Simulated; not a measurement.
**Slab bands of arsenene, 6 layers**

Aim: the slab bands of arsenene, 6 layers, with their weight on the outer layers.

Calculated with an electronic-structure code; plane-wave DFT, PBE-D3(BJ), built-in PAW, in the first sound run; inputs show where later runs differ.

## (1) The starting structure

The cell holds 12 atoms: 12 As. Cell: a = 3.610 Å, b = 3.610 Å, c = 41.400 Å, α = 90.0°, β = 90.0°, γ = 120.0°. Regions: layer 1: arsenene, 2 atoms (2 As); layer 2: arsenene, 2 atoms (2 As); layer 3: arsenene, 2 atoms (2 As); layer 4: arsenene, 2 atoms (2 As); layer 5: arsenene, 2 atoms (2 As); layer 6: arsenene, 2 atoms (2 As). Vacuum lies along c.

## (2) Relaxing the slab

The structure is relaxed first, because levels and dipoles at a surface follow the positions of the outer atoms.

File input.yaml:

```yaml
crystal:
  lattice:
    - [3.61, 0.0, 0.0]
    - [-1.805, 3.1263517077, 0.0]
    - [0.0, 0.0, 41.4]
  atoms:
    - { symbol: As, position: [0.6666666667, 0.3333333333, 0.2173913043] }
    - { symbol: As, position: [0.3333333333, 0.6666666667, 0.2512077295] }
    - { symbol: As, position: [0.0, 0.0, 0.3236714976] }
    - { symbol: As, position: [0.6666666667, 0.3333333333, 0.3574879227] }
    - { symbol: As, position: [0.3333333333, 0.6666666667, 0.4299516908] }
    - { symbol: As, position: [0.0, 0.0, 0.4637681159] }
    - { symbol: As, position: [0.6666666667, 0.3333333333, 0.5362318841] }
    - { symbol: As, position: [0.3333333333, 0.6666666667, 0.5700483092] }
    - { symbol: As, position: [0.0, 0.0, 0.6425120773] }
    - { symbol: As, position: [0.6666666667, 0.3333333333, 0.6763285024] }
    - { symbol: As, position: [0.3333333333, 0.6666666667, 0.7487922705] }
    - { symbol: As, position: [0.0, 0.0, 0.7826086957] }
kpoints:
  mp_grid: { grid: [12, 12, 1] }
hamiltonian:
  xc: pbe
  dispersion: d3bj
scf:
  occupations: { method: fermi_dirac, width: 0.1 }
  convergence: { dr2_threshold: 1.0e-08 }
efield:
  axis: 3
  dipole_correction: true
  ramp_position: 0.97
  ramp_width: 0.06
relax:
  f_tol: 0.01
  max_steps: 60
output:
  write_potential: true
  write_density: true
  volumetric_format: npy
```

Command:

```sh
$ dft run input.yaml --threads 8 --pin off --max-ram 12288MiB --backend cpu --events-out ev --progress --plain --runs-dir out
```

Numbers of over 12 decimals in the logs are rounded to 6 here.

Output:

```text
Engine: dft, x86_64-unknown-linux-gnu
Pseudopotentials: kind: paw
Pseudopotential: As, paw, valence charge 15, recommended cutoff 420 eV (normal), As.paw
Functional definition: PBE
  parameter kappa = 0.804
  parameter beta = 0.066725
  exchange = pbe_x(kappa = kappa, mu = beta*pi^2/3)
  correlation = pbe_c(beta = beta)
Crystal: 12 atoms, lattice volume = 467.246 Å³
Basis set: ecut = 420 eV, 9031 PW (Γ), exchange–correlation on 50×50×576 points (8 copies of the dense FFT grid, shifted against one another)
Bands: 108, of which v1, the nominal top of the filled ones, is band 90 counted from 1 (89 counted from 0)
Symmetry: 6 space group operations
k-points: 19 of 144 (time reversal used)
Non-local potential: As, projectors of the file, l = 0: 2, l = 1: 2, l = 2: 3, l = 3: 1
PAW form: soft (Blöchl's): semilocal exchange-correlation on the pseudo side does not see the compensation charge
PAW one-centre angular grid: As, 590 points (default); XC on 64 Gauss nodes
Initial density: superposition of atomic densities (neutral atoms: chi_scale 0, normalization atom), corrected by the library's trained network
Initial wavefunctions: pseudopotential atomic-orbital guess
Functional: x = pbe(κ = 0.804, μ = 0.219515), c = pbe(β = 0.066725)
SCF iter   1: F=—  HF=-58277.419794 eV  |F-HF|=—  |Δ(HF+E_count)|=         —  Δρ=1.22e-3  dr2=2.02e-2  ethr=1.77e-3  p=0.000 e·Å  D=4.18e-14 V/Å  ΔV_dip=-0.00 eV  dr2_dipole=8.22e-8  V_vac-E_F(+/−)=4.18/4.18 eV  ⟨swp⟩=5.9  Hψ=7472  notcnv=0  defer=3
efield: sawtooth ramp at fractional position 0.9700 (set: `efield.ramp_position`, or a place that a band, a saddle search or an elastic batch's reference lends), width 0.0600; the density the first Hamiltonian is built on has a dipole p = 0.000 e·Å; the dipole correction subtracts the counter field D = 4.18e-14 V/Å, which shifts the + side's vacuum level by -0.00 eV against the − side's; the planar-averaged density in the ramp window peaks in size at 9.0e-6 e/Å³
preconditioner: auto → LDOS  [metal: Δε(μ)=0.092 eV  Ē_g=8.826 eV  σ=0.100 eV  W_gap=0.23  n_scr=120 (ndim 8)  ℏωp=13.3 eV  f_vac=0.367  D(μ)=1.33/eV (n_scr^D=8)  β→1.0]
SCF iter   2: F=—  HF=-58277.423647 eV  |F-HF|=—  |Δ(HF+E_count)|=   3.85e-3  Δρ=8.30e-4  dr2=2.64e-2  ethr=1.12e-5  p=0.000 e·Å  D=1.71e-5 V/Å  ΔV_dip=-0.00 eV  dr2_dipole=1.71e-7  V_vac-E_F(+/−)=4.36/4.36 eV  ⟨swp⟩=2.0  Hψ=4096  notcnv=0  defer=3
SCF iter   3: F=—  HF=-58277.423235 eV  |F-HF|=—  |Δ(HF+E_count)|=   4.11e-4  Δρ=8.99e-4  dr2=3.29e-2  ethr=1.12e-5  p=-0.000 e·Å  D=-1.40e-5 V/Å  ΔV_dip=0.00 eV  dr2_dipole=1.15e-8  V_vac-E_F(+/−)=4.21/4.21 eV  ⟨swp⟩=3.0  Hψ=3938  notcnv=0  defer=3
SCF iter   4: F=—  HF=-58277.419912 eV  |F-HF|=—  |Δ(HF+E_count)|=   3.32e-3  Δρ=3.39e-4  dr2=4.12e-3  ethr=1.12e-5  p=-0.000 e·Å  D=-1.44e-6 V/Å  ΔV_dip=0.00 eV  dr2_dipole=4.15e-10  V_vac-E_F(+/−)=4.25/4.25 eV  ⟨swp⟩=2.0  Hψ=2182  notcnv=0  defer=3
SCF iter   5: F=—  HF=-58277.419343 eV  |F-HF|=—  |Δ(HF+E_count)|=   5.70e-4  Δρ=7.20e-5  dr2=1.81e-4  ethr=2.29e-6  p=-0.000 e·Å  D=-2.21e-6 V/Å  ΔV_dip=0.00 eV  dr2_dipole=8.72e-10  V_vac-E_F(+/−)=4.27/4.27 eV  ⟨swp⟩=2.0  Hψ=2213  notcnv=0  defer=3
SCF iter   6: F=—  HF=-58277.419321 eV  |F-HF|=—  |Δ(HF+E_count)|=   2.13e-5  Δρ=1.39e-5  dr2=6.31e-6  ethr=1.01e-7  p=0.000 e·Å  D=5.82e-6 V/Å  ΔV_dip=-0.00 eV  dr2_dipole=1.13e-8  V_vac-E_F(+/−)=4.27/4.27 eV  ⟨swp⟩=2.0  Hψ=2318  notcnv=0  defer=3
SCF iter   7: F=—  HF=-58277.419406 eV  |F-HF|=—  |Δ(HF+E_count)|=   8.42e-5  Δρ=4.68e-6  dr2=2.11e-7  ethr=3.50e-9  p=-0.000 e·Å  D=-2.93e-6 V/Å  ΔV_dip=0.00 eV  dr2_dipole=2.04e-9  V_vac-E_F(+/−)=4.27/4.27 eV  ⟨swp⟩=2.1  Hψ=2623  notcnv=0  defer=3
SCF iter   8: F=—  HF=-58277.419406 eV  |F-HF|=—  |Δ(HF+E_count)|=   1.19e-8  Δρ=1.75e-6  dr2=4.01e-8  ethr=1.17e-10  p=0.000 e·Å  D=3.25e-6 V/Å  ΔV_dip=-0.00 eV  dr2_dipole=2.13e-9  V_vac-E_F(+/−)=4.27/4.27 eV  ⟨swp⟩=2.0  Hψ=3530  notcnv=0  defer=3
SCF iter   9: F=—  HF=-58277.419406 eV  |F-HF|=—  |Δ(HF+E_count)|=   8.19e-9  Δρ=1.01e-6  dr2=3.16e-8  ethr=5.56e-12  p=-0.000 e·Å  D=-3.45e-6 V/Å  ΔV_dip=0.00 eV  dr2_dipole=2.41e-9  V_vac-E_F(+/−)=4.27/4.27 eV  ⟨swp⟩=8.1  Hψ=11422  notcnv=0
SCF iter  10: F=-58277.419406 eV  HF=-58277.419406 eV  |F-HF|=2.98e-10  |Δ(HF+E_count)|=   2.58e-9  Δρ=2.99e-7  dr2=4.55e-10  ethr=5.56e-12  p=-0.000 e·Å  D=-1.81e-7 V/Å  ΔV_dip=0.00 eV  dr2_dipole=5.65e-12  V_vac-E_F(+/−)=4.27/4.27 eV  ⟨swp⟩=6.3  Hψ=10901  notcnv=0
SCF 1 converged in 10 iterations: F = -58277.419406 eV  dr2 = 4.55e-10
  greatest PAW one-centre occupation: 0.999 electrons in one spin orbital (limit 2), on the As atom at site 2 (counted from 0), in its partial waves of l = 2
relax step   1: F+E_penalty+E_count = -58277.41940560 eV  Δ(F+E_penalty+E_count) = +0.000e0 eV  max|allowed force component| = 2.967e-1 eV/Å  Δτ_max = 0.0000 Å  (10 SCF iters, accepted)
Initial density: handed on by an earlier stage of this run
Initial wavefunctions: those handed on with the density
iter 1 solved again at ethr=4.58e-5 eV; its pass at ethr=3.10e-3 eV (dr2=8.24e-2 eV) is discarded
SCF iter   1: F=—  HF=-58277.461143 eV  |F-HF|=—  |Δ(HF+E_count)|=         —  Δρ=6.45e-3  dr2=8.26e-2  ethr=4.58e-5  p=-0.000 e·Å  D=-1.81e-7 V/Å  ΔV_dip=0.00 eV  dr2_dipole=1.07e-11  V_vac-E_F(+/−)=4.22/4.22 eV  ⟨swp⟩=1.3  Hψ=6996  notcnv=0  defer=7
efield: sawtooth ramp at fractional position 0.9700 (set: `efield.ramp_position`, or a place that a band, a saddle search or an elastic batch's reference lends), width 0.0600; the density the first Hamiltonian is built on has a dipole p = -0.000 e·Å; the dipole correction subtracts the counter field D = -1.81e-7 V/Å, which shifts the + side's vacuum level by +0.00 eV against the − side's; the planar-averaged density in the ramp window peaks in size at 5.8e-8 e/Å³
preconditioner: auto → LDOS  [metal: Δε(μ)=0.147 eV  Ē_g=8.946 eV  σ=0.100 eV  W_gap=0.35  n_scr=120 (ndim 8)  ℏωp=13.3 eV  f_vac=0.376  D(μ)=1.42/eV (n_scr^D=8)  β→1.0]
SCF iter   2: F=—  HF=-58277.477245 eV  |F-HF|=—  |Δ(HF+E_count)|=   1.61e-2  Δρ=1.37e-3  dr2=4.92e-2  ethr=4.58e-5  p=-0.000 e·Å  D=-1.85e-6 V/Å  ΔV_dip=0.00 eV  dr2_dipole=1.14e-8  V_vac-E_F(+/−)=4.17/4.17 eV  ⟨swp⟩=2.0  Hψ=2862  notcnv=0  defer=7
SCF iter   3: F=—  HF=-58277.477975 eV  |F-HF|=—  |Δ(HF+E_count)|=   7.30e-4  Δρ=1.36e-3  dr2=7.31e-2  ethr=2.73e-5  p=0.000 e·Å  D=2.34e-6 V/Å  ΔV_dip=-0.00 eV  dr2_dipole=5.92e-9  V_vac-E_F(+/−)=4.35/4.36 eV  ⟨swp⟩=2.0  Hψ=2820  notcnv=0  defer=7
[...]
relax step  10: F+E_penalty+E_count = -58277.76922248 eV  Δ(F+E_penalty+E_count) = +8.434e-3 eV  max|allowed force component| = 5.033e-1 eV/Å  Δτ_max = 0.1981 Å  (8 SCF iters, rejected (line search))
relax step  11: F+E_penalty+E_count = -58277.78699045 eV  Δ(F+E_penalty+E_count) = -9.334e-3 eV  max|allowed force component| = 1.521e-2 eV/Å  Δτ_max = 0.0953 Å  (8 SCF iters, accepted)
relax step  12: F+E_penalty+E_count = -58277.79271424 eV  Δ(F+E_penalty+E_count) = -5.724e-3 eV  max|allowed force component| = 7.982e-3 eV/Å  Δτ_max = 0.0966 Å  (8 SCF iters, accepted)
SCF iter   1: F=—  HF=-58277.791754 eV  |F-HF|=—  |Δ(HF+E_count)|=         —  Δρ=3.12e-3  dr2=1.88e-2  ethr=1.01e-4  p=-0.000 e·Å  D=-3.64e-8 V/Å  ΔV_dip=0.00 eV  dr2_dipole=1.18e-11  V_vac-E_F(+/−)=4.20/4.20 eV  ⟨swp⟩=4.6  Hψ=4983  notcnv=0  defer=42
efield: sawtooth ramp at fractional position 0.9700 (set: `efield.ramp_position`, or a place that a band, a saddle search or an elastic batch's reference lends), width 0.0600; the density the first Hamiltonian is built on has a dipole p = -0.000 e·Å; the dipole correction subtracts the counter field D = -3.64e-8 V/Å, which shifts the + side's vacuum level by +0.00 eV against the − side's; the planar-averaged density in the ramp window peaks in size at 2.0e-8 e/Å³
preconditioner: auto → LDOS  [metal: Δε(μ)=0.027 eV  Ē_g=9.324 eV  σ=0.100 eV  W_gap=0.07  n_scr=120 (ndim 8)  ℏωp=13.3 eV  f_vac=0.451  D(μ)=2.67/eV (n_scr^D=12)  β→1.0]
SCF iter   2: F=—  HF=-58277.794216 eV  |F-HF|=—  |Δ(HF+E_count)|=   2.46e-3  Δρ=3.68e-4  dr2=9.46e-4  ethr=1.04e-5  p=-0.000 e·Å  D=-3.74e-6 V/Å  ΔV_dip=0.00 eV  dr2_dipole=2.65e-9  V_vac-E_F(+/−)=4.18/4.18 eV  ⟨swp⟩=2.0  Hψ=2914  notcnv=0  defer=42
SCF iter   3: F=—  HF=-58277.794027 eV  |F-HF|=—  |Δ(HF+E_count)|=   1.90e-4  Δρ=1.42e-4  dr2=4.83e-4  ethr=5.25e-7  p=0.000 e·Å  D=4.29e-6 V/Å  ΔV_dip=-0.00 eV  dr2_dipole=1.23e-9  V_vac-E_F(+/−)=4.21/4.21 eV  ⟨swp⟩=2.1  Hψ=3530  notcnv=0  defer=42
SCF iter   4: F=—  HF=-58277.793954 eV  |F-HF|=—  |Δ(HF+E_count)|=   7.30e-5  Δρ=6.51e-5  dr2=2.74e-5  ethr=2.68e-7  p=-0.000 e·Å  D=-1.41e-6 V/Å  ΔV_dip=0.00 eV  dr2_dipole=1.17e-9  V_vac-E_F(+/−)=4.20/4.20 eV  ⟨swp⟩=2.0  Hψ=2397  notcnv=0  defer=42
SCF iter   5: F=—  HF=-58277.793948 eV  |F-HF|=—  |Δ(HF+E_count)|=   5.95e-6  Δρ=2.32e-5  dr2=2.29e-6  ethr=1.52e-8  p=0.000 e·Å  D=1.58e-7 V/Å  ΔV_dip=-0.00 eV  dr2_dipole=2.86e-13  V_vac-E_F(+/−)=4.20/4.20 eV  ⟨swp⟩=2.0  Hψ=2891  notcnv=0  defer=42
SCF iter   6: F=—  HF=-58277.794038 eV  |F-HF|=—  |Δ(HF+E_count)|=   9.03e-5  Δρ=5.90e-6  dr2=2.47e-7  ethr=1.27e-9  p=-0.000 e·Å  D=-3.02e-7 V/Å  ΔV_dip=0.00 eV  dr2_dipole=5.77e-11  V_vac-E_F(+/−)=4.20/4.20 eV  ⟨swp⟩=2.0  Hψ=2729  notcnv=0  defer=42
SCF iter   7: F=—  HF=-58277.794038 eV  |F-HF|=—  |Δ(HF+E_count)|=   6.44e-9  Δρ=1.17e-6  dr2=1.21e-8  ethr=1.37e-10  p=0.000 e·Å  D=1.17e-7 V/Å  ΔV_dip=-0.00 eV  dr2_dipole=1.84e-12  V_vac-E_F(+/−)=4.20/4.20 eV  ⟨swp⟩=2.0  Hψ=3339  notcnv=0  defer=42
SCF iter   8: F=-58277.794038 eV  HF=-58277.794038 eV  |F-HF|=7.35e-10  |Δ(HF+E_count)|=   7.84e-9  Δρ=2.20e-7  dr2=3.34e-10  ethr=5.56e-12  p=-0.000 e·Å  D=-2.49e-8 V/Å  ΔV_dip=0.00 eV  dr2_dipole=7.07e-13  V_vac-E_F(+/−)=4.20/4.20 eV  ⟨swp⟩=8.1  Hψ=11526  notcnv=0
SCF 13 converged in 8 iterations: F = -58277.794038 eV  dr2 = 3.34e-10
  greatest PAW one-centre occupation: 0.999 electrons in one spin orbital (limit 2), on the As atom at site 5 (counted from 0), in its partial waves of l = 2
relax step  13: F+E_penalty+E_count = -58277.79403807 eV  Δ(F+E_penalty+E_count) = -1.324e-3 eV  max|allowed force component| = 3.126e-3 eV/Å  Δτ_max = 0.0794 Å  (8 SCF iters, accepted)
NSCF: frozen V_eff on 19 k-points
the band table was solved once a step of the walk had ended and its energy, with any forces and stress, was formed, with the checks that follow a solve (8809 applications of the Hamiltonian). They found nothing against the state; the energy, forces and stress were not computed again (output.eigenvalues in the input reference)
WARN: The output density's exchange-correlation potential varies sharply where the density is thin. Do not read a vacuum level from v_tot or v_xc, or from such a field of the output density. On a cell that repeats whose density bears no net charge and no dipole along the vacuum's axis use v_es (v_loc + v_h of the components); under efield.dipole_correction with no amplitude use v_es + v_field, which holds any externa [...]
SCF converged after 8 iterations
Free energy (F): -58277.794038 eV
Harris-Foulkes:  -58277.794038 eV  (|F-HF|=7.35e-10)
Internal energy: -58277.708224 eV  (E = F + TS)
E sigma→0 (E₀):  -58277.751131 eV
Entropy (-TS):   -0.085814 eV (-7.151 meV/atom)
Fermi energy:    4.136305 eV
Dipole field:    D = 0.000001 V/Å  (p = 0.000002 e·Å, saw-weighted, corrected)
Work function:   Φ+ = 4.1979 eV   Φ− = 4.1979 eV
Levels:          The Fermi level and band energies are counted from a zero that moves with the ramp; work functions are not
--- Per-component energies (eV) ---
  E_band       = -4010.608683
  E_kinetic    = 1236.870029
  E_local      = -417195.988536  (includes V_loc(G=0)·N_el)
  E_nonlocal   = -8048.295634
  E_hartree    = 209077.442902
  E_xc         = -953.929450
  E_vxc        = -954.670999  (∫ρ·V_xc dr)
  E_paw        = -22014.779527  (= ΣΔE_a)
  E_vpaw       = 2796.597477  (= ΣTr[D̂ρ^β])
  E_aug_tail   = 0.000072  (compensation charges beyond the density's cutoff)
  E_efield     = 0.000000  (sawtooth field / dipole correction)
  E_vefield    = 0.000000  (∫n·V_field dr)
  E_ewald      = 179625.674932
  E_disp       = -4.703013  (pairwise vdW)
  E_smearing   = -0.085814  (= −TS)
  E_closure    = 0.000000  (closes the sum)
  Σ components = -58277.794038   (vs F -58277.794038, Δ=0.00e0)
--- Forces (eV/Å), atoms counted from 1 ---
  atom   1  As     0.00000000     0.00000000    -0.00007886
  atom   2  As     0.00000000     0.00000000    -0.00056349
  atom   3  As     0.00000000    -0.00000000    -0.00156523
  atom   4  As     0.00000000     0.00000000    -0.00110791
  atom   5  As    -0.00000000    -0.00000000     0.00312550
  atom   6  As    -0.00000000     0.00000000     0.00003964
  atom   7  As     0.00000000    -0.00000000    -0.00004047
  atom   8  As     0.00000000     0.00000000    -0.00312213
  atom   9  As     0.00000000    -0.00000000     0.00110533
  atom  10  As     0.00000000     0.00000000     0.00156266
  atom  11  As     0.00000000    -0.00000000     0.00057193
  atom  12  As    -0.00000000     0.00000000     0.00007276
  max |Σ_I F_I| component: 2.60e-7 eV/Å
--- Band table (eV; the first three rows and the last of 19) ---
  k-point 0: bands = [... 86 lower, 2.8519, 3.4410, 4.0913, 4.5141, 4.5837, 5.3665, 5.3665, 5.6547, ... 14 higher]
  k-point 1: bands = [... 86 lower, 3.2130, 3.9382, 4.2915, 4.6607, 5.0236, 5.4802, 5.5609, 5.5762, ... 14 higher]
  k-point 2: bands = [... 86 lower, 2.9558, 3.1588, 3.5957, 4.1480, 4.9537, 5.4568, 5.5023, 5.8636, ... 14 higher]
  k-point 18: bands = [... 86 lower, 0.9797, 1.4703, 1.4933, 1.4933, 4.7513, 4.7513, 4.8658, 5.4816, ... 14 higher]
--- Relaxed structure (13 steps of the walk, 12 accepted, 0 SCFs on fresh bases) ---
  F+E_penalty+E_count = -58277.79403807 eV   max|allowed force component| = 3.126e-3 eV/Å
  atoms:
    - { symbol: As, position: [0.666667, 0.333333, 0.261270] }
    - { symbol: As, position: [0.333333, 0.666667, 0.294383] }
    - { symbol: As, position: [0, 0, 0.350810] }
    - { symbol: As, position: [0.666667, 0.333333, 0.383654] }
    - { symbol: As, position: [0.333333, 0.666667, 0.439286] }
    - { symbol: As, position: [0, 0, 0.472273] }
    - { symbol: As, position: [0.666667, 0.333333, 0.527727] }
    - { symbol: As, position: [0.333333, 0.666667, 0.560714] }
    - { symbol: As, position: [0, 0, 0.616346] }
    - { symbol: As, position: [0.666667, 0.333333, 0.649190] }
    - { symbol: As, position: [0.333333, 0.666667, 0.705617] }
    - { symbol: As, position: [0, 0, 0.738730] }
```

Elapsed: 3.3 min, on 8 threads of Intel Xeon at 2.70GHz, shared host; peak memory 2.4 GiB.

Relaxation path:

| step | energy less that of the first step (eV) | largest force component (eV/Å) |
| --- | --- | --- |
| 1 | 0.0000 | 0.2967 |
| 2 | -0.0499 | 0.2238 |
| 3 | -0.1034 | 0.0728 |
| 4 | -0.1493 | 0.0527 |
| 5 | -0.1934 | 0.0454 |
| 6 | -0.2361 | 0.0447 |
| 7 | -0.2810 | 0.0428 |
| 8 | -0.3264 | 0.0400 |
| 9 | -0.3582 | 0.0704 |
| 10 | -0.3498 | 0.5033 |
| 11 | -0.3676 | 0.0152 |
| 12 | -0.3733 | 0.0080 |
| 13 | -0.3746 | 0.0031 |

Relaxation step 10 was tried and not accepted.

Forces are held to the 6 operations that the run works with; a distortion that breaks them can't arise in this run.

The atoms that moved most (Å):

| atom | dx | dy | dz | length |
| --- | --- | --- | --- | --- |
| As12 | 0.000 | 0.000 | -1.817 | 1.817 |
| As1 | 0.000 | 0.000 | 1.817 | 1.817 |
| As11 | 0.000 | 0.000 | -1.787 | 1.787 |
| As2 | 0.000 | 0.000 | 1.787 | 1.787 |
| As3 | 0.000 | 0.000 | 1.124 | 1.124 |
| As10 | 0.000 | 0.000 | -1.124 | 1.124 |
| As4 | 0.000 | 0.000 | 1.083 | 1.083 |
| As9 | 0.000 | 0.000 | -1.083 | 1.083 |

The relaxed structure:

```cif
data_structure
_symmetry_space_group_name_H-M 'P 1'
_symmetry_Int_Tables_number 1
_cell_length_a 3.6100
_cell_length_b 3.6100
_cell_length_c 41.4000
_cell_angle_alpha 90.000
_cell_angle_beta 90.000
_cell_angle_gamma 120.000
_cell_volume 467.25
loop_
_atom_site_label
_atom_site_type_symbol
_atom_site_fract_x
_atom_site_fract_y
_atom_site_fract_z
_atom_site_occupancy
As1 As 0.66667 0.33333 0.26127 1
As2 As 0.33333 0.66667 0.29438 1
As3 As 0.00000 0.00000 0.35081 1
As4 As 0.66667 0.33333 0.38365 1
As5 As 0.33333 0.66667 0.43929 1
As6 As 0.00000 0.00000 0.47227 1
As7 As 0.66667 0.33333 0.52773 1
As8 As 0.33333 0.66667 0.56071 1
As9 As 0.00000 0.00000 0.61635 1
As10 As 0.66667 0.33333 0.64919 1
As11 As 0.33333 0.66667 0.70562 1
As12 As 0.00000 0.00000 0.73873 1
```

Numbers from this step:

| Item | Value |
| --- | --- |
| energy at zero smearing | -58277.7511 eV |
| work function, upper face | 4.198 eV |

The relaxation took 13 steps and lowered the energy by 0.37 eV; the largest force on the free atoms ends at 0.0031 eV/Å.

The work function of the upper face is 4.20 eV.

(Continued in part 2 of 3.)

[Logs are printed without paths, hosts, clocks, repeated set-up lines and the standing remarks that a program may print on its own settings, such as how far it seeks lower states.]

[Hosts, paths, dates, database ids (printed as entryN), source tags and the programs' standing remarks are cut or masked in the printed files.]

[Maps of the electrostatic potential energy from the program leave out the sawtooth potential of an applied field or a dipole correction, so their vacuum need not be flat; planar profiles and work functions include it.]
